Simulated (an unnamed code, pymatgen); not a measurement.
# What cell gives these lines?

A single-phase powder gives the lines below with neutrons of λ = 1 Å. Its formula is RhNa.

The pattern is calculated, not measured: kinematic powder neutron diffraction, constant wavelength, bound coherent scattering lengths of natural elements, Lorentz factor 1/(sin² θ cos θ), nuclear scattering alone (pymatgen; isotropic B of 1.16 Å² (Rh) and 1.86 Å² (Na)). Listed are lines of intensity 0.1 or more between 2° and 75°, the first 20.

```
2θ (°)   d (Å)      I
11.453  5.0111    1.2
23.022  2.5056   30.7
24.069  2.3980   21.5
26.729  2.1631  100.0
33.550  1.7324   20.6
34.835  1.6704    0.1
42.340  1.3845   22.8
42.790  1.3706   33.5
44.008  1.3345    0.5
47.045  1.2528    5.8
48.737  1.2118   32.0
49.292  1.1990    4.0
50.780  1.1661   21.7
53.525  1.1104    6.5
55.071  1.0816    6.0
55.947  1.0660    0.3
61.770  0.9741   12.7
65.129  0.9289   14.5
65.463  0.9247   10.8
66.960  0.9064    3.5
```

Q: What are the crystal system, the lattice parameters and the possible space groups?

A cell with hexagonal axes accounts for every line: 1/d² = 4(h² + hk + k²)/(3a²) + l²/c². Least squares over the listed lines gives 4/(3a²) = 0.173895 and 1/c² = 0.039822 Å⁻².

```
2θ (°)  1/d² obs  hkl  1/d² calc
11.453   0.03982  001    0.03982
23.022   0.15929  002    0.15929
24.069   0.17389  100    0.17389
26.729   0.21371  101    0.21372
33.550   0.33319  102    0.33318
34.835   0.35840  003    0.35840
42.340   0.52168  110    0.52168
42.790   0.53230  103    0.53230
44.008   0.56151  111    0.56151
47.045   0.63715  004    0.63716
48.737   0.68097  112    0.68097
49.292   0.69559  200    0.69558
50.780   0.73540  201    0.73540
53.525   0.81106  104    0.81105
55.071   0.85488  202    0.85487
55.947   0.88008  113    0.88008
61.770   1.05398  203    1.05398
65.129   1.15885  114    1.15884
65.463   1.16944  105    1.16945
66.960   1.21725  210    1.21726
```

Cell: a = 2.7690 Å, c = 5.0111 Å; volume 33.3 Å³.

In the true structure no condition holds for general hkl: the lattice is primitive. The space group sets no further condition on zones or rows. Absences alone leave P3, P-3, P312, P321, P3m1, P31m, P-31m, P-3m1, P6, P-6, P6/m, P622, P6mm, P-6m2, P-62m and P6/mmm; intensities must choose among them.

In the model, 1 formula unit of RhNa fills the cell, 16.6 Å³ a site, density 6.28 g/cm³.

The structure behind the pattern is RhNa in P-6m2 (no. 187):

```
site   atom    x    y    z  occupancy
  1e  Rh/Na  2/3  1/3    0    0.7/0.3
  1b  Na/Rh    0    0  1/2    0.7/0.3
```

The structure is made up (other elements in a known structure type) and was relaxed with DFT (PBE) in that symmetry; it need not be stable. For this simulation it was changed by hand, without relaxation: 0.3 of the Na on site 2 is exchanged with Rh of site 1.

What the underlying runs cost (NaRh), all on 4 threads of Arm Neoverse V2, shared host:

| program | run | level | atoms | k-mesh | cutoff | wall time |
| --- | --- | --- | --- | --- | --- | --- |
| pymatgen | neutron powder pattern | – | – | – | – | 1.3 s |
| unnamed code | cell relaxation | PBE | 2 | 10×10×6 | 420 eV | 4.7 s |

[Logs are printed without paths, hosts, clocks, repeated set-up lines and the standing remarks that a program may print on its own settings, such as how far it seeks lower states.]

[A formula made up here can match a known compound.]
